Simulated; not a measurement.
# HfAgAu in the AlB2 type: Migdal–Eliashberg transition temperature, part 2 of 2

Aim: the phonon-mediated transition temperature of HfAgAu in the AlB2 type at ambient pressure, over a range of μ*. The cell shown first is a relaxed one, from steps not shown here.

DFT PBE, scalar-relativistic, plane waves, PAW; PAW set soft_1.

So far, log mean phonon energy ħω_log (meV): step 2 (resistivity: q 3×3×2, k 6×6×8, scattering 8×8×12) 9.55.

The structure was built from a prototype and need not be the compound's stable phase.

## (3) Coupling and resistivity: scattering mesh 12×12×20

The next rung changes the scattering mesh, which samples the Fermi surface.

Input file input.yaml:

```yaml
crystal:
  lattice:
    - [4.7216062987, 0.0, 0.0]
    - [-2.3608031493, 4.0890310013, 0.0]
    - [0.0, 0.0, 2.899868987]
  atoms:
    - { symbol: Hf, position: [0.0, 0.0, 0.0] }
    - { symbol: Ag, position: [0.3333333333, 0.6666666667, 0.5] }
    - { symbol: Au, position: [0.6666666667, 0.3333333333, 0.5] }
kpoints:
  mp_grid: { grid: [6, 6, 8] }
hamiltonian:
  xc: pbe
  pseudopotentials: { kind: paw, paw: { folder: soft_1 } }
scf:
  occupations: { method: methfessel_paxton, width: 0.2 }
output:
  eigenvalues: true
phonons:
  method: dfpt
  qmesh: [3, 3, 2]
  temperatures: { t_max: 1000, t_step: 50 }
  qpath:
    path:
      - [[0.0, 0.0, 0.0], [0.5, 0.0, 0.0], [0.33333333, 0.33333333, 0.0], [0.0, 0.0, 0.0], [0.0, 0.0, 0.5], [0.5, 0.0, 0.5], [0.33333333, 0.33333333, 0.5], [0.0, 0.0, 0.5]]
      - [[0.5, 0.0, 0.5], [0.5, 0.0, 0.0]]
      - [[0.33333333, 0.33333333, 0.5], [0.33333333, 0.33333333, 0.0]]
    npoints: 10
  electrical_resistivity:
    mesh: [12, 12, 20]
    temperatures: [20.0, 50.0, 77.0, 100.0, 150.0, 200.0, 300.0, 400.0, 600.0, 800.0]
  superconductivity: { mesh: [12, 12, 20] }
```

The run is started by

```
$ dft run input.yaml --threads 4 --pin off --max-ram 12288MiB --backend cpu --events-out ev --progress --plain --runs-dir out
```

Numbers of over 12 decimals in the logs are rounded to 6 here.

The program printed:

```text
[...]
Crystal: 3 atoms, lattice volume = 55.987 Å³
Basis set: ecut = 420 eV, 1095 PW (Γ), exchange–correlation on 64×64×40 points (8 copies of the dense FFT grid, shifted against one another)
Bands: 39, of which v1, the nominal top of the filled ones, is band 32 counted from 1 (31 counted from 0)
Symmetry: 12 space group operations
k-points: 35 of 288 (time reversal used)
[...]
SCF iter   1: F=—  HF=-36489.802640 eV  |F-HF|=—  |Δ(HF+E_count)|=         —  Δρ=4.67e-1  dr2=3.05e2  ethr=3.10e-3  ⟨swp⟩=4.9  Hψ=4332  notcnv=0
[...]
SCF iter  16: F=-36464.780965 eV  HF=-36464.780965 eV  |F-HF|=0.00e0  |Δ(HF+E_count)|=    0.00e0  S|Δr|=    0.00e0  Δρ=8.53e-8  dr2=7.01e-12  ethr=1.00e-12  ⟨swp⟩=11.5  Hψ=7991  notcnv=0
SCF 1 converged in 16 iterations: F = -36464.780965 eV  dr2 = 7.01e-12
[...]
SCF iter   2: F=-36464.780965 eV  HF=-36464.780965 eV  |F-HF|=1.46e-11  |Δ(HF+E_count)|=   6.50e-7  S|Δr|=    0.00e0  Δρ=1.09e-7  dr2=7.31e-12  ethr=1.00e-12  ⟨swp⟩=5.4  Hψ=7154  notcnv=0
SCF 2 converged in 2 iterations: F = -36464.780965 eV  dr2 = 7.31e-12
[...]
NSCF: frozen V_eff on 35 k-points
[...]
SCF iter   1: F=—  HF=-36489.802640 eV  |F-HF|=—  |Δ(HF+E_count)|=         —  Δρ=4.67e-1  dr2=3.05e2  ethr=3.10e-3  ⟨swp⟩=4.9  Hψ=4332  notcnv=0
[...]
SCF iter  16: F=-36464.780965 eV  HF=-36464.780965 eV  |F-HF|=0.00e0  |Δ(HF+E_count)|=    0.00e0  S|Δr|=    0.00e0  Δρ=8.56e-8  dr2=7.14e-12  ethr=1.00e-12  ⟨swp⟩=2.4  Hψ=3951  notcnv=0
SCF 3 converged in 16 iterations: F = -36464.780965 eV  dr2 = 7.14e-12
[...]
SCF converged after 16 iterations
[...]
Free energy (F): -36464.780965 eV
[...]
Internal energy: -36464.784111 eV  (E = F + TS)
E sigma→0 (E₀):  -36464.781751 eV
Entropy (-TS):   0.003146 eV (1.049 meV/atom)
Fermi energy:    18.827904 eV
[...]
--- Band table (eV; the first three rows and the last of 35) ---
  k-point 0: bands = [... 28 lower, 15.5645, 15.5645, 17.7595, 17.9622, 17.9622, 22.4145, 23.4595, 23.4595, ... 3 higher]
  k-point 1: bands = [... 28 lower, 15.3520, 15.3520, 18.3895, 18.5373, 18.5373, 22.3252, 22.3252, 22.4993, ... 3 higher]
  k-point 2: bands = [... 28 lower, 14.9592, 14.9592, 19.7721, 19.7721, 19.9436, 21.0957, 21.0957, 22.7096, ... 3 higher]
  k-point 34: bands = [... 28 lower, 16.0478, 17.5869, 18.0727, 18.9352, 19.1402, 20.2694, 22.1232, 23.3623, ... 3 higher]
[...]
ASR residual: 3.530e-5 → 0.000e0 eV/Å²; symmetrization residual: 3.371e-7 eV/Å²
  ASR residual per site (eV/Å²): 1.49e-5 1.84e-5 3.53e-5
  Γ frequencies (cm⁻¹): 0.00 0.00 0.00 46.88 83.77 108.06 108.06 175.84 175.84
--- Phonons (arbitrary-q DFPT): 6 irreducible q on the 3×3×2 mesh ---
[...]
interpolated dispersion: 93 rows × 9 modes
[...]
--- Electrical resistivity: potentials and phonons of a 3×3×2 supercell ---
[...]
at the Fermi level of each mesh (of a tensor a third of its trace):
[...]
12×12×20                     0.7987              5.1394    0.4782    0.5450           9.513
         6×6×10                     0.7629              5.0333    0.4738    0.5201           9.518
          3×3×5                     0.9416              5.5857    0.6120    0.6260           9.010
  resistivity on the deck's mesh, µΩ·cm:
[...]
20.00     1.8258e-1              no     2.2752e-1     2.2752e-1     9.2703e-2       2.9739e-1         1.9116e-1
     50.00      2.5260e0              no      3.0437e0      3.0437e0      1.4905e0        2.8807e0          2.4103e0
     77.00      5.1550e0              no      6.1008e0      6.1008e0      3.2635e0        5.5805e0          4.8918e0
    100.00      7.3249e0              no      8.6112e0      8.6112e0      4.7523e0        7.8299e0          6.9467e0
    150.00      1.1851e1              no      1.3857e1      1.3857e1      7.8378e0        1.2578e1          1.1242e1
    200.00      1.6265e1              no      1.8987e1      1.8987e1      1.0822e1        1.7246e1          1.5437e1
    300.00      2.5004e1              no      2.9159e1      2.9159e1      1.6692e1        2.6543e1          2.3753e1
    400.00      3.3685e1              no      3.9284e1      3.9284e1      2.2485e1        3.5855e1          3.2027e1
    600.00      5.0902e1              no      5.9445e1      5.9445e1      3.3815e1        5.4603e1          4.8470e1
    800.00      6.8014e1              no      7.9633e1      7.9633e1      4.4775e1        7.3535e1          6.4838e1
[...]
not converged in the mesh (λ_tr; the resistivity at 20 K by 8.02 %; the resistivity at 50 K by 13.29 %; the resistivity at 77 K by 13.07 %; the resistivity at 100 K by 12.12 %; the resistivity at 150 K by 9.74 %; the resistivity at 200 K by 10.14 %; the resistivity at 300 K by 11.52 %; the resistivity at 400 K by 12.07 %; the resistivity at 600 K by 11.70 %; the resistivity at 800 K by 11.16 %): between neighbourin [...]
  vibrations of 18 cells: unjudged by the run; compare a larger repeat
[...]
--- Superconductivity: potentials and phonons of a 3×3×2 supercell ---
           mesh         λ    ħω_log (meV)  μ* declared at (meV)
       12×12×20    0.4782           9.513               10.950
         6×6×10    0.4738           9.518               10.910
          3×3×5    0.6120           9.010               10.417
  λ by the species' shares of the modes' patterns: Hf 0.2832, Ag 0.0788, Au 0.1162
[...]
0.08      1.517         1.550         1.440         1.438         1.675         1.672          1.673
      0.10      1.117         1.140         1.032         1.032         1.250         1.249          1.249
      0.12      0.784         0.798         0.705         0.706         0.902         0.902          0.901
      0.13      0.642         0.654         0.571         0.572         0.755         0.756          0.755
      0.14      0.517         0.526         0.454         0.456         0.625         0.627          0.625
      0.16      0.315         0.320         0.272         0.274         0.414         0.416          0.414
      0.20      0.082         0.083    none_found    none_found         0.154         0.156          0.154
  none_found: no transition down to 0.1 K
[...]
converged in the mesh: between neighbouring meshes, the two finest first, λ moves by 0.92 % and 29.17 % and the anisotropic transition temperature over the full bandwidth at μ* = 0.13 by 1.63 % and 214.11 %; converged means that the two finest part by at most 2.00 % and 5.00 %
  vibrations of 18 cells: unjudged by the run; compare a larger repeat
[...]
```

The job ended after 5.1 min (4 threads of Arm Neoverse V2, shared host; peak memory 1.2 GiB).

Numbers from this step:

```yaml
resistivity_at_300_k: 25 μΩ cm, mean of the axes
coupling_constant_lambda: 0.4782
density_of_states_at_the_fermi_level: 0.7987 states/eV a spin and cell
log_mean_phonon_energy_omega_log: 9.513 meV
transport_coupling_constant_lambda_tr: 0.5199, 0.5199, 0.5951 (xx, yy, zz)
drude_plasma_energy: 4.553, 4.553, 6.146 eV (xx, yy, zz)
resistivity_times_mean_free_path: 15.05, 15.05, 7.945 × 10⁻¹⁶ Ω m² (xx, yy, zz)
```

An empty cell: under 1 mK by a formula, or no transition down to the floor of the Eliashberg search. Transition temperatures:

```csv
μ*,McMillan Tc (K),Allen–Dynes Tc (K),isotropic Fermi-surface Tc (K),isotropic full bandwidth Tc (K),anisotropic Fermi-surface Tc (K),anisotropic full bandwidth Tc (K),anisotropic narrow window Tc (K)
0.08,1.52,1.55,1.44,1.44,1.67,1.67,1.67
0.1,1.12,1.14,1.03,1.03,1.25,1.25,1.25
0.12,0.784,0.798,0.705,0.706,0.902,0.902,0.901
0.13,0.642,0.654,0.571,0.572,0.755,0.756,0.755
0.14,0.517,0.526,0.454,0.456,0.625,0.627,0.625
0.16,0.315,0.32,0.272,0.274,0.414,0.416,0.414
0.2,0.082,0.0831,-,-,0.154,0.156,0.154
```

Table of Eliashberg function α²F by phonon energy; read off at these points:

```csv
phonon energy (meV),α²F,α²F tr
0.50,0,0
1.00,2.1e-4,8.4e-6
1.50,7.8e-4,1.9e-4
2.00,0.00194,6.3e-4
2.50,0.00342,0.00149
3.00,0.00561,0.00288
3.50,0.00764,0.00515
4.00,0.0111,0.00912
4.50,0.0174,0.0165
5.00,0.0299,0.0291
5.50,0.0394,0.0393
6.00,0.0644,0.0657
6.50,0.104,0.111
7.00,0.371,0.404
7.25,0.543,0.622
7.50,0.439,0.548
8.00,0.280,0.399
8.50,0.148,0.206
9.00,0.113,0.136
9.50,0.149,0.162
10.00,0.192,0.198
10.50,0.335,0.366
10.83,0.506,0.595
11.00,0.434,0.499
11.50,0.202,0.225
12.00,0.118,0.123
12.26,0.155,0.148
12.50,0.142,0.137
13.00,0.122,0.111
13.50,0.0998,0.105
14.00,0.121,0.124
14.50,0.117,0.123
15.00,0.113,0.132
15.50,0.115,0.142
16.00,0.114,0.148
16.50,0.107,0.139
17.00,0.0956,0.123
17.50,0.0977,0.120
18.00,0.0952,0.119
18.50,0.0494,0.0613
19.00,0.0460,0.0552
19.50,0.0454,0.0566
20.00,0.0292,0.0304
20.50,0.0531,0.0640
21.00,0.0544,0.0600
21.50,0.0460,0.0426
22.00,0.0622,0.0591
22.50,0.0728,0.0681
```

The Eliashberg function α²F has structure finer than the step of the table below, so its rows give means over 1 meV, whole bins alone (the curve runs from 0.09 to 22.8 meV). Peaks (meV: height): α²F 7.3: 0.544, 10.8: 0.508; Hf 7.4: 0.363, 10.8: 0.408; Ag 7.1: 0.110, 10.8: 0.0336, 18.0: 0.0298, 22.5: 0.0474; Au 7.1: 0.225, 10.8: 0.0666.

The Eliashberg function α²F by phonon energy; means over each step:

```csv
phonon energy (meV),α²F,Hf,Ag,Au
1,2.7e-4,9.3e-5,5.0e-5,9.3e-5
2,0.00198,7.0e-4,4.5e-4,8.4e-4
3,0.00556,0.00191,0.00116,0.00247
4,0.0115,0.00356,0.00221,0.00577
5,0.0292,0.00695,0.00462,0.0177
6,0.0662,0.0151,0.0154,0.0357
7,0.333,0.153,0.0619,0.119
8,0.279,0.205,0.0297,0.0448
9,0.126,0.0903,0.0160,0.0195
10,0.212,0.152,0.0214,0.0388
11,0.383,0.303,0.0274,0.0531
12,0.135,0.0672,0.0208,0.0467
13,0.122,0.0544,0.0244,0.0430
14,0.117,0.0660,0.0260,0.0250
15,0.114,0.0718,0.0227,0.0199
16,0.112,0.0885,0.0186,0.00488
17,0.0980,0.0747,0.0201,0.00318
18,0.0798,0.0603,0.0170,0.00248
19,0.0459,0.0355,0.00869,0.00171
20,0.0425,0.0152,0.0235,0.00385
21,0.0519,0.00959,0.0326,0.00970
22,0.0609,0.00452,0.0403,0.0160
```

Anisotropic full-bandwidth solution, weighted at the Fermi level. Gaps:

```csv
mu*,T (K),mean gap (meV),5 % (meV),95 % (meV),mean Z
0.1,0.312,0.177,0.104,0.225,1.48
0.1,0.625,0.168,0.0981,0.214,1.48
0.1,0.937,0.135,0.0782,0.172,1.48
0.1,1.12,0.0912,0.0526,0.116,1.48
0.13,0.189,0.105,0.0547,0.137,1.48
0.13,0.378,0.099,0.0515,0.13,1.48
0.13,0.567,0.0795,0.041,0.105,1.48
0.13,0.68,0.0536,0.0275,0.0708,1.48
0.16,0.104,0.0559,0.0248,0.0766,1.48
0.16,0.208,0.0528,0.0232,0.0726,1.48
0.16,0.312,0.0423,0.0184,0.0582,1.48
0.16,0.375,0.0285,0.0123,0.0393,1.48
```

dTc/da2F against phonon energy:

```csv
phonon energy (meV),dTc/da2F (K/meV)
1,5.44
2,4.10
3,3.29
4,2.74
5,2.35
6,2.06
7,1.83
8,1.63
9,1.48
10,1.35
11,1.24
12,1.14
13,1.06
14,0.985
15,0.920
16,0.861
17,0.809
18,0.762
19,0.720
20,0.682
21,0.646
22,0.614
```

Share of the Fermi-level states against lambda of a state:

```csv
lambda of a state,share of the Fermi-level states
0.206,0.0028
0.228,0
0.250,0
0.272,0
0.294,0.0163
0.317,0.0811
0.339,0.0116
0.361,0.0585
0.383,0.0554
0.405,0.0167
0.427,0.0394
0.449,0.0344
0.472,0.0997
0.494,0.140
0.516,0.0988
0.538,0.138
0.560,0.0985
0.582,0.0387
0.604,0.0413
0.627,0.0232
0.649,0.0063
0.671,0
0.693,0
0.715,0
```

## (4) What came out

```yaml
meshes: q 3×3×2, k 6×6×8, scattering 12×12×20
coupling_constant_lambda: 0.478
log_mean_phonon_energy_omega_log: 9.51 meV
allen_dynes_tc_at_mu_star_0p1: 1.14 K
allen_dynes_tc_at_mu_star_0p13: 0.654 K
anisotropic_eliashberg_tc_at_mu_star_0p1: 1.25 K
anisotropic_eliashberg_tc_at_mu_star_0p13: 0.756 K
```

What this shows: In the last run (PBE, q 3×3×2, k 6×6×8, scattering 12×12×20), with λ = 0.48 and ħω_log = 9.51 meV, Tc at μ* = 0.13 is 0.64 K by McMillan's formula, 0.65 K by Allen and Dynes's and 0.76 K by the anisotropic Eliashberg equations. Raising μ* from 0.10 to 0.16 lowers the Allen–Dynes value from 1.1 to 0.32 K. The mean gap at a quarter of Tc gives 2Δ/k_B Tc = 3.22, against 3.53 in weak-coupling theory. The gap spreads from 0.055 to 0.14 meV over nine tenths of the Fermi surface. The run's transport test calls it not converged in the mesh; ρ(300 K) moves by 12 % in the component that moves most. These meshes are coarse. Over the runs, λ takes the values 0.465 and 0.478, in the order shown. No spin–orbit coupling, which matters for Au and Hf. The structure is a hand-built model. The compound is a prototype filled by a generator; whether it can be made, and whether it orders so, was not tested. μ* is a typed number, phonons are harmonic, and spin fluctuations are left out; at μ* = 0.13 McMillan's formula turns 1 % in λ into about 5.4 % in Tc.

[Logs are printed without paths, hosts, clocks, repeated set-up lines and the standing remarks that a program may print on its own settings, such as how far it seeks lower states.]

[Hosts, paths, dates, database ids (printed as entryN), source tags and the programs' standing remarks are cut or masked in the printed files.]
